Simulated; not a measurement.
# 2H-VSeTe monolayer in a perpendicular field, part 2 of 4

Aim: how the 2H-VSeTe monolayer screens a field along its normal, and what the field does to its bands. A positive field points along +c.

Plane-wave DFT, PBE+U-D3(BJ), built-in PAW.

So far. Step 2 (Relaxation): The lattice constant a goes from 3.465 to 3.577 Å.

### 3. Atoms held, field 0

A sawtooth potential applies the field, turning back in the middle of the vacuum. With the dipole correction the typed value is the field outside the slab. The induced dipole is small, so the SCF threshold is tight.

The cell differs from the one that the last finished run ended in (c 38.182 → 21.556 Å).

input.yaml reads:

```yaml
crystal:
  lattice:
    - [3.5733621162, 0.1615563561, 0.0]
    - [-1.6467691496, 2.8522878354, 0.0]
    - [0.0, 0.0, 21.5561522247]
  atoms:
    - { symbol: Te, position: [0.3413622611, 0.6706811306, 0.4175142162], spin: -0.1 }
    - { symbol: V, position: [-0.0115352652, -0.0057676326, 0.5112127893], spin: 2.04 }
    - { symbol: Se, position: [0.3368396708, 0.6684198354, 0.5824857838], spin: -0.21 }
magnetization:
  spin_polarized: true
kpoints:
  mp_grid: { grid: [18, 18, 1] }
  band_path:
    path: [[0, 0, 0], [0.5, 0, 0], [0.33333333, 0.33333333, 0], [0, 0, 0]]
    npoints: 16
hamiltonian:
  xc: pbe
  dispersion: d3bj
  hubbard: { sites: [{ species: V, l: d, u_eff: 3.0 }] }
scf:
  occupations: { method: fermi_dirac, width: 0.05 }
  convergence: { dr2_threshold: 1.0e-10 }
efield:
  axis: 3
  dipole_correction: true
  ramp_position: 0.97
  ramp_width: 0.06
  amplitude: 0
output:
  dos: { projected: true, e_range: [-6, 5] }
  bader: true
  write_potential: true
  write_density: true
  volumetric_format: npy
  elf: true
```

The run is started by

```
> dft run input.yaml --threads 4 --pin off --max-ram 6144MiB --backend cpu --events-out ev --progress --plain --runs-dir out
```

Numbers of over 12 decimals in the logs are rounded to 6 here.

The log of the run:

```text
[...]
Crystal: 3 atoms, lattice volume = 225.441 Å³
Basis set: ecut = 420 eV, 4363 PW (Γ)
Bands: 29, of which v1, the nominal top of the filled ones, is band 23 counted from 1 (22 counted from 0)
Symmetry: 2 space group operations
k-points: 91 of 324 (time reversal used)
[...]
Starting moments: Σ|m| = 2.35 μB on 3 of 3 sites
[...]
SCF iter   1: F=—  HF=-15360.913584 eV  |F-HF|=—  |Δ(HF+E_count)|=         —  Δρ=1.34e-2 (↑1.34e-2 ↓1.21e-2)  dr2=4.28e0  dr2_m=1.78e-1  M=1.859 μB ∫|m|=2.927 μB  β_m=1.00  ethr=3.10e-3  p=-0.000 e·Å  D=-7.78e-8 V/Å  ΔV_dip=0.00 eV  dr2_dipole=5.87e-1  V_vac-E_F(+/−)=6.14/6.14 eV  ⟨swp⟩=10.6  Hψ=27810  notcnv=0
efield: sawtooth ramp at fractional position 0.9700 (set: `efield.ramp_position`, or a place that a band, a saddle search or an elastic batch's reference lends), width 0.0600; the density the first Hamiltonian is built on has a dipole p = -0.000 e·Å; the dipole correction subtracts the counter field D = -7.78e-8 V/Å, which shifts the + side's vacuum level by +0.00 eV against the − side's; the planar-averaged density in the ramp window peaks in size at 1.0e-5 e/Å³
[...]
SCF iter   2: F=—  HF=-15361.034647 eV  |F-HF|=—  |Δ(HF+E_count)|=   1.21e-1  Δρ=6.68e-3 (↑6.68e-3 ↓5.93e-3)  dr2=2.33e0  dr2_m=6.43e-3  M=1.828 μB ∫|m|=3.133 μB  β_m=1.00  ethr=3.10e-3  p=-0.000 e·Å  D=-3.41e-7 V/Å  ΔV_dip=0.00 eV  dr2_dipole=3.81e-1  V_vac-E_F(+/−)=6.16/6.16 eV  ⟨swp⟩=2.0  Hψ=7653  notcnv=0  defer=125  κ⁻¹=1.0e0(r=1)
[...]
SCF iter  14: F=—  HF=-15360.986933 eV  |F-HF|=—  |Δ(HF+E_count)|=   7.20e-3  Δρ=6.07e-4 (↑6.07e-4 ↓2.30e-4)  dr2=4.94e-4  dr2_m=1.14e-4  M=1.906 μB ∫|m|=3.090 μB  β_m=1.20  ethr=3.62e-8  p=-0.051 e·Å  D=-4.09e-2 V/Å  ΔV_dip=0.88 eV  dr2_dipole=1.67e-5  V_vac-E_F(+/−)=5.82/4.94 eV  ⟨swp⟩=3.0  Hψ=12929  notcnv=0  defer=150  κ⁻¹=1.0e0(r=1)
density mixer auto → broyden: no gap read (density of states about μ 0.94 of a free-electron gas's, 24 screened modes)
SCF iter  15: F=—  HF=-15360.991467 eV  |F-HF|=—  |Δ(HF+E_count)|=   4.53e-3  Δρ=6.33e-4 (↑6.33e-4 ↓2.97e-4)  dr2=8.99e-4  dr2_m=8.84e-5  M=1.916 μB ∫|m|=3.077 μB  β_m=1.20  ethr=3.62e-8  p=-0.052 e·Å  D=-4.21e-2 V/Å  ΔV_dip=0.91 eV  dr2_dipole=1.01e-4  V_vac-E_F(+/−)=5.84/4.93 eV  ⟨swp⟩=3.0  Hψ=10321  notcnv=0  defer=150  κ⁻¹=5.7e-1(r=2)
[...]
SCF iter  35: F=-15361.014005 eV  HF=-15361.014005 eV  |F-HF|=4.73e-11  |Δ(HF+E_count)|=  3.31e-10  Δρ=6.44e-8 (↑6.44e-8 ↓4.90e-8)  dr2=1.36e-11  dr2_m=6.44e-13  M=1.979 μB ∫|m|=2.970 μB  ethr=1.00e-12  p=-0.053 e·Å  D=-4.22e-2 V/Å  ΔV_dip=0.91 eV  dr2_dipole=3.15e-13  V_vac-E_F(+/−)=5.92/5.01 eV  ⟨swp⟩=2.1  Hψ=10141  notcnv=0
SCF 1 converged in 35 iterations: F = -15361.014005 eV  dr2 = 1.36e-11
[...]
Symmetry: 1 space group operations
k-points: 164 of 324 (time reversal used)
[...]
SCF iter   1: F=—  HF=-15361.014005 eV  |F-HF|=—  |Δ(HF+E_count)|=         —  Δρ=7.37e-8 (↑7.37e-8 ↓6.19e-8)  dr2=1.61e-11  dr2_m=1.40e-12  M=1.979 μB ∫|m|=2.970 μB  ethr=1.00e-12  p=-0.053 e·Å  D=-4.22e-2 V/Å  ΔV_dip=0.91 eV  dr2_dipole=3.43e-13  V_vac-E_F(+/−)=5.92/5.01 eV  ⟨swp⟩=1.4  Hψ=55786  notcnv=0
efield: sawtooth ramp at fractional position 0.9700 (kept from the solve that this one continues, or follows in the run), width 0.0600; the density the first Hamiltonian is built on has a dipole p = -0.053 e·Å; the dipole correction subtracts the counter field D = -4.22e-2 V/Å, which shifts the + side's vacuum level by +0.91 eV against the − side's; the planar-averaged density in the ramp window peaks in size at 1.0e-5 e/Å³
[...]
SCF iter   2: F=—  HF=-15361.014005 eV  |F-HF|=—  |Δ(HF+E_count)|=   1.10e-7  Δρ=1.82e-5 (↑1.82e-5 ↓5.50e-6)  dr2=1.59e-6  dr2_m=1.47e-7  M=1.979 μB ∫|m|=2.970 μB  ethr=2.22e-6  p=-0.052 e·Å  D=-4.21e-2 V/Å  ΔV_dip=0.91 eV  dr2_dipole=2.09e-7  V_vac-E_F(+/−)=5.92/5.01 eV  ⟨swp⟩=1.0  Hψ=38133  notcnv=0
[...]
SCF iter   5: F=-15361.014005 eV  HF=-15361.014005 eV  |F-HF|=1.46e-11  |Δ(HF+E_count)|=  1.89e-10  Δρ=4.10e-8 (↑4.10e-8 ↓1.83e-8)  dr2=7.86e-12  dr2_m=4.31e-13  M=1.979 μB ∫|m|=2.970 μB  ethr=1.00e-12  p=-0.053 e·Å  D=-4.22e-2 V/Å  ΔV_dip=0.91 eV  dr2_dipole=7.63e-14  V_vac-E_F(+/−)=5.92/5.01 eV  ⟨swp⟩=2.0  Hψ=21911  notcnv=0
an SCF along what the orbitals of the run's state read of its open shells (or to have them read: on a GPU, or by another smearing), with 1 of the crystal's symmetry operations given up (164 k-points in place of 91), reached no lower state that the run goes on to. This is no proof of a minimum
[...]
this state was not tested for a lower state beside it, because the mixer in use, unlike msr1, does not test its closes by its own steps (another_mixer; see scf.mixing.algorithm and scf.lower_state_search)
NSCF: frozen V_eff on 49 k-points
[...]
SCF converged after 35 iterations
Magnetization: 1.9788 μB (23.4894 up, 21.5106 down)
Absolute magnetization: 2.9577 μB (∫|ρ↑−ρ↓|, with the PAW one-centre terms)
[...]
Per-site moments (μB) at R_I (Å): [(-0.107410, 1.170155), (2.041536, 1.035041), (-0.205942, 1.035041)]
Free energy (F): -15361.014005 eV
[...]
Internal energy: -15361.003137 eV  (E = F + TS)
E sigma→0 (E₀):  -15361.008571 eV
Entropy (-TS):   -0.010868 eV (-3.623 meV/atom)
Fermi energy:    -0.627631 eV
Dipole field:    D = -0.042217 V/Å  (p = -0.052597 e·Å, saw-weighted, corrected)
Work function:   Φ+ = 5.9169 eV   Φ− = 5.0069 eV
Levels:          The Fermi level and band energies are counted from a zero that moves with the ramp; work functions are not
[...]
--- Band table (eV; the first three rows and the last of 182) ---
  k-point 0 ↑: bands = [... 19 lower, -2.0068, -1.2712, -1.0398, -1.0166, 1.8155, 1.9180, 2.1922, 2.7400, ... 2 higher]
  k-point 1 ↑: bands = [... 19 lower, -2.0146, -1.3272, -1.1113, -0.9587, 1.7246, 1.8710, 2.0200, 2.4417, ... 2 higher]
  k-point 2 ↑: bands = [... 19 lower, -2.0306, -1.4761, -1.2314, -0.9221, 1.3401, 1.5098, 1.7524, 2.0933, ... 2 higher]
  k-point 90 ↓: bands = [... 19 lower, -1.7300, -0.9244, 0.3601, 0.9310, 2.8163, 3.4773, 3.5174, 3.8515, ... 2 higher]
Occupation matrices written to <dir>
--- Bader charges: 3 sites ---
  site symbol  charge [e]  shift [e]    m [muB]
     0     Te     -0.4581     0.0016    -0.1001
     1      V      1.1697     0.0011     2.2907
     2     Se     -0.7116     0.0005    -0.2118
  estimated error of the sums over rays = 6.9e-4 e
```

Elapsed: 94 s, on 4 threads of AMD EPYC 9R45, shared host; peak memory 4.3 GiB.

This step gave:

```
energy at zero smearing        : -15361.0086 eV
total moment                   : 1.979 μB
site moments                   : -0.1074, 2.042, -0.2059 μB
work function, upper face      : 5.917 eV
work function, lower face      : 5.007 eV
dipole along the normal        : -0.05260 e·Å
step between the vacuum levels : 0.9100 eV
```

Running mean over a fixed 2.7 Å (it still follows the layers) of the planar mean; the ramp of the sawtooth is left out. The electron's electrostatic potential energy less the Fermi level by z:

z (Å), electron's electrostatic potential energy less the Fermi level (eV) and a bar from the least value:
```
     2.87       5.01 ###########################
     3.31       5.01 ###########################
     3.74       5.01 ###########################
     4.17       5.01 ###########################
     4.60       5.01 ###########################
     5.03       5.00 ###########################
     5.46       4.99 ###########################
     5.89       4.94 ###########################
     6.32       4.78 ###########################
     6.75       4.23 #########################
     7.19       3.00 ######################
     7.62       2.02 ###################
     8.05       1.08 #################
     8.48      -0.28 #############
     8.91      -1.31 ##########
     9.34      -2.55 #######
     9.77      -3.42 ####
    10.20      -4.11 ##
    10.63      -4.83 
    10.92      -4.93 
    11.35      -4.92 
    11.78      -4.87 
    12.22      -3.69 ###
    12.65      -1.81 #########
    13.08       0.02 ##############
    13.51       1.64 ##################
    13.94       3.13 ######################
    14.37       4.50 ##########################
    14.80       5.48 #############################
    15.23       5.80 ##############################
    15.66       5.89 ##############################
    16.10       5.91 ##############################
    16.53       5.91 ##############################
    16.96       5.92 ##############################
    17.39       5.92 ##############################
    17.82       5.92 ##############################
    18.25       5.92 ##############################
    18.68       5.92 ##############################
```

The density of states has structure finer than the step of the table below, so its rows give means over 0.25 eV, whole bins alone (the curve runs from -6 to 1.99 eV). Peaks (eV: height): total -3.240: 4.94, -2.140: 4.33, -1.310: 6.32, -1.090: 5.06, -0.980: 4.33, -0.790: 5.10, -0.600: 4.97; up -3.240: 4.06, -2.140: 3.57, -2.000: 2.69, -1.310: 3.74, -1.090: 3.57, -0.980: 3.38, 1.910: 3.55; down -3.680: 1.56, -2.750: 1.69, -2.420: 1.95, -1.730: 2.27, -1.290: 2.91, -0.790: 2.89, -0.600: 3.50.

Table of density of states by energy, zero at the Fermi level; means over each step; values in states/eV a cell:

```csv
energy (eV),total,up,down
-5.50,0,0,0
-5.25,0.170,0.170,0
-5.00,0.660,0.456,0.204
-4.75,1.22,0.823,0.394
-4.50,1.26,0.782,0.477
-4.25,1.57,0.946,0.628
-4.00,2.39,1.42,0.977
-3.75,2.37,1.05,1.32
-3.50,2.57,1.29,1.28
-3.25,2.97,1.89,1.08
-3.00,1.90,1.05,0.850
-2.75,2.20,0.771,1.43
-2.50,2.54,1.11,1.43
-2.25,3.15,2.18,0.967
-2.00,2.89,2.11,0.781
-1.75,2.79,1.59,1.19
-1.50,2.29,1.29,1.00
-1.25,3.96,2.01,1.95
-1.00,4.01,2.75,1.26
-0.75,4.58,2.31,2.26
-0.50,3.21,1.73,1.48
-0.25,2.20,1.41,0.783
0.00,1.26,0.643,0.614
0.25,0.719,0.325,0.393
0.50,0.603,0.281,0.322
0.75,0.834,0.501,0.333
1.00,1.51,1.30,0.211
1.25,1.04,0.894,0.148
1.50,1.67,1.53,0.143
1.75,1.87,1.54,0.328
```

Projected DOS per atom over height of the atomic layer and energy from the Fermi level. Layers: Te V Se from below.

Ten even steps from '_' (0.00 states/eV) to '@' (1.55 states/eV), each cell a mean:
```
::@@--
::**..
::==__
::::__
::..__
::::::
==**==
%%@@@@
##%%@@
==**##
++##++
++%%**
++--**
==::==
**++##
++::##
++--++
==::..
==....
::____
______
______
```
Columns: height of the atomic layer (Å) from 9 to 12.6 (not evenly spaced); rows upwards: energy from the Fermi level (eV) from -5.96 to 1.96.

Projected DOS per atom, spin up over height of the atomic layer and energy from the Fermi level. Layers: Te V Se from below.

Ten even steps from '_' (0.00 states/eV) to '@' (1.16 states/eV), each cell a mean:
```
::@@==
::##..
::++__
..::__
__..__
..::..
::##--
--@@==
++@@**
::##--
--%%::
==@@==
::----
::::::
==++++
--::--
----==
--::..
--....
::____
______
______
```
Columns: height of the atomic layer (Å) from 9 to 12.6 (not evenly spaced); rows upwards: energy from the Fermi level (eV) from -5.96 to 1.96.

Projected DOS per atom, spin down over height of the atomic layer and energy from the Fermi level. Layers: Te V Se from below.

Ten even steps from '0' (0.00 states/eV) to '9' (0.99 states/eV), each cell a mean:
```
030
000
100
200
200
211
413
839
527
326
315
314
616
414
415
417
413
300
300
000
000
000
```
Columns: height of the atomic layer (Å) from 9 to 12.6 (not evenly spaced); rows upwards: energy from the Fermi level (eV) from -5.96 to 1.96.

Deep bands are left out, so band numbers here count from the lowest band kept and differ from the log's. Electronic bands along the path, in eV, zero at the Fermi level; # counts the bands kept:

```csv
point,up #5,up #6,up #7,up #8,down #3,down #4,down #5,down #6
Γ,-0.64,-0.41,-0.39,2.44,-0.64,0.22,0.86,2.01
halfway,-1.86,-0.79,-0.74,0.85,-2.17,-1.33,-0.02,1.40
"(1/2,0,0)",-1.30,-1.12,-1.11,0.82,-2.79,-1.10,-0.30,0.99
halfway,-1.81,-1.32,-1.05,-0.24,-2.62,-1.46,-1.18,-0.93
"(1/3,1/3,0)",-2.71,-1.23,-0.70,-0.63,-3.26,-2.71,-2.30,-0.66
halfway,-1.68,-1.32,-0.60,0.56,-2.12,-1.30,-0.84,-0.34
Γ,-0.64,-0.41,-0.39,2.44,-0.64,0.22,0.86,2.01
```

Spin density in the ca plane at fractional y = 0.668, with atoms of Te and Se within 0.2 Å of it.

Ten even steps from '0' (-0.06 e/Å³) to '9' (0.20 e/Å³), each cell a mean:
```
22222222222222222222223467532222222222222222
22222222222222222222223589632222222222222222
22222222222222222212223466432112222222222222
22222222222222221111222333210011222222222222
22222222222222221122211222100111222222222222
22222222222222221122211222102421222222222222
22222222222222221122211222101211222222222222
22222222222222222121112333210001222222222222
22222222222222222211123344321111222222222222
```
Columns run along c (16.0 Å, from fractional 0.09 to 0.84 of the cell), rows up along a (3.6 Å). Atoms in or near the plane, at fractional coordinates: Te at (0.42, 0.34), Se at (0.58, 0.34).

Valence density in the ca plane at fractional y = 0.668, with atoms of Te and Se within 0.2 Å of it. It is the smooth field of the valence electrons, not physical close to the nuclei.

Ten steps, logarithmic in the rise over the least value, from '0' (0 e/Å³) to '9' (31 e/Å³), each cell a mean:
```
00000000000000000000000111110000000000000000
00000000000000000000000111100000000000000000
00000000000000000011111011111100000000000000
00000000000000000123221101122221000000000000
00000000000000001356531101135652100000000000
00000000000000001478742101248973100000000000
00000000000000001367642101237863100000000000
00000000000000001234321101123431000000000000
00000000000000000111111111111110000000000000
```
Columns run along c (16.0 Å, from fractional 0.09 to 0.84 of the cell), rows up along a (3.6 Å). Atoms in or near the plane, at fractional coordinates: Te at (0.42, 0.34), Se at (0.58, 0.34).

ELF in the ca plane at fractional y = 0.668, with atoms of Te and Se within 0.2 Å of it. It is the smooth field of the valence electrons, not physical close to the nuclei.

Values, 5 rows by 16 columns, each cell a mean:
```
0.00 0.00 0.00 0.03 0.17 0.31 0.20 0.18 0.21 0.16 0.03 0.00 0.00 0.00 0.00 0.00
0.00 0.00 0.01 0.19 0.50 0.51 0.41 0.21 0.54 0.54 0.25 0.02 0.00 0.00 0.00 0.00
0.00 0.00 0.08 0.58 0.65 0.22 0.51 0.36 0.66 0.76 0.70 0.16 0.01 0.00 0.00 0.00
0.00 0.00 0.11 0.65 0.62 0.11 0.47 0.37 0.54 0.69 0.75 0.20 0.01 0.00 0.00 0.00
0.00 0.00 0.03 0.36 0.66 0.50 0.49 0.23 0.68 0.73 0.46 0.07 0.00 0.00 0.00 0.00
```
Columns run along c (16.0 Å, from fractional 0.18 to 0.92 of the cell), rows up along a (3.6 Å). Atoms in or near the plane, at fractional coordinates: Te at (0.42, 0.34), Se at (0.58, 0.34).

The work function of the upper face is 5.92 eV.

### 4. Atoms held, field 0.1 V/Å

input.yaml: that of step 3 with these lines changed.

```diff
@@ -28,6 +28,4 @@
   ramp_width: 0.06
-  amplitude: 0
+  amplitude: 0.1
 output:
-  dos: { projected: true, e_range: [-6, 5] }
-  bader: true
   write_potential: true
@@ -35,2 +33 @@
   volumetric_format: npy
-  elf: true
```

The log of the run:

```text
[...]
Crystal: 3 atoms, lattice volume = 225.441 Å³
Basis set: ecut = 420 eV, 4363 PW (Γ)
Bands: 29, of which v1, the nominal top of the filled ones, is band 23 counted from 1 (22 counted from 0)
Symmetry: 2 space group operations
k-points: 91 of 324 (time reversal used)
[...]
Starting moments: Σ|m| = 2.35 μB on 3 of 3 sites
[...]
k-point 1 ↑: bands = [... 19 lower, -2.0254, -1.3285, -1.1177, -0.9637, 1.7129, 1.8630, 2.0137, 2.4277, ... 2 higher]
  k-point 2 ↑: bands = [... 19 lower, -2.0412, -1.4795, -1.2385, -0.9263, 1.3292, 1.5010, 1.7435, 2.0831, ... 2 higher]
  k-point 90 ↓: bands = [... 19 lower, -1.7389, -0.9307, 0.3471, 0.9222, 2.7948, 3.4676, 3.5052, 3.8417, ... 2 higher]
Occupation matrices written to <dir>
[key lines of the parts left out:]
SCF converged after 35 iterations
Magnetization: 1.9767 μB (23.4884 up, 21.5116 down)
Free energy (F): -15361.010495 eV
Fermi energy:    -0.636792 eV
Dipole field:    D = -0.014136 V/Å  (p = -0.017611 e·Å, saw-weighted, corrected)
```

The job ended after 1.7 min (4 threads; peak memory 4.3 GiB).

The dipole is -0.0176 e·Å, 0.0350 e·Å from its value without field.

### 5. Single point, field -0.1 V/Å

input.yaml: that of step 4 with these lines changed.

```diff
@@ -28,3 +28,3 @@
   ramp_width: 0.06
-  amplitude: 0.1
+  amplitude: -0.1
 output:
```

The log of the run:

```text
[...]
Crystal: 3 atoms, lattice volume = 225.441 Å³
Basis set: ecut = 420 eV, 4363 PW (Γ)
Bands: 29, of which v1, the nominal top of the filled ones, is band 23 counted from 1 (22 counted from 0)
Symmetry: 2 space group operations
k-points: 91 of 324 (time reversal used)
[...]
Starting moments: Σ|m| = 2.35 μB on 3 of 3 sites
[...]
k-point 1 ↑: bands = [... 19 lower, -2.0047, -1.3269, -1.1059, -0.9546, 1.7352, 1.8780, 2.0253, 2.4547, ... 2 higher]
  k-point 2 ↑: bands = [... 19 lower, -2.0209, -1.4737, -1.2252, -0.9187, 1.3498, 1.5176, 1.7604, 2.1026, ... 2 higher]
  k-point 90 ↓: bands = [... 19 lower, -1.7219, -0.9191, 0.3721, 0.9388, 2.8366, 3.4860, 3.5287, 3.8604, ... 2 higher]
Occupation matrices written to <dir>
[key lines of the parts left out:]
SCF converged after 34 iterations
Magnetization: 1.9808 μB (23.4904 up, 21.5096 down)
Free energy (F): -15361.021013 eV
Fermi energy:    -0.619368 eV
Dipole field:    D = -0.070281 V/Å  (p = -0.087560 e·Å, saw-weighted, corrected)
```

Wall time 1.9 min (4 threads); peak memory 4.3 GiB; 7 min of CPU time.

The dipole is -0.0876 e·Å, -0.0350 e·Å from its value without field.

### 6. Atoms held, field 0.5 V/Å

input.yaml: that of step 5 with these lines changed.

```diff
@@ -28,3 +28,3 @@
   ramp_width: 0.06
-  amplitude: -0.1
+  amplitude: 0.5
 output:
```

The log of the run:

```text
[...]
Crystal: 3 atoms, lattice volume = 225.441 Å³
Basis set: ecut = 420 eV, 4363 PW (Γ)
Bands: 29, of which v1, the nominal top of the filled ones, is band 23 counted from 1 (22 counted from 0)
Symmetry: 2 space group operations
k-points: 91 of 324 (time reversal used)
[...]
Starting moments: Σ|m| = 2.35 μB on 3 of 3 sites
[...]
k-point 1 ↑: bands = [... 19 lower, -2.0791, -1.3456, -1.1536, -0.9916, 1.6556, 1.8212, 1.9783, 2.3422, ... 2 higher]
  k-point 2 ↑: bands = [... 19 lower, -2.0939, -1.5040, -1.2769, -0.9523, 1.2732, 1.4566, 1.6978, 2.0333, ... 2 higher]
  k-point 90 ↓: bands = [... 19 lower, -1.7832, -0.9656, 0.2856, 0.8774, 2.6960, 3.4193, 3.4466, 3.7927, ... 2 higher]
Occupation matrices written to <dir>
[key lines of the parts left out:]
SCF converged after 30 iterations
Magnetization: 1.9684 μB (23.4842 up, 21.5158 down)
Free energy (F): -15361.031496 eV
Fermi energy:    -0.682694 eV
Dipole field:    D = 0.098539 V/Å  (p = 0.122767 e·Å, saw-weighted, corrected)
```

The job ended after 2 min (4 threads; peak memory 4.3 GiB; 7.6 min of CPU time).

The dipole is 0.123 e·Å, 0.175 e·Å from its value without field.

(Continued in part 3 of 4.)

[Logs are printed without paths, hosts, clocks, repeated set-up lines and the standing remarks that a program may print on its own settings, such as how far it seeks lower states.]

[Hosts, paths, dates, database ids (printed as entryN), source tags and the programs' standing remarks are cut or masked in the printed files.]

[Maps of the electrostatic potential energy from the program leave out the sawtooth potential of an applied field or a dipole correction, so their vacuum need not be flat; planar profiles and work functions include it.]
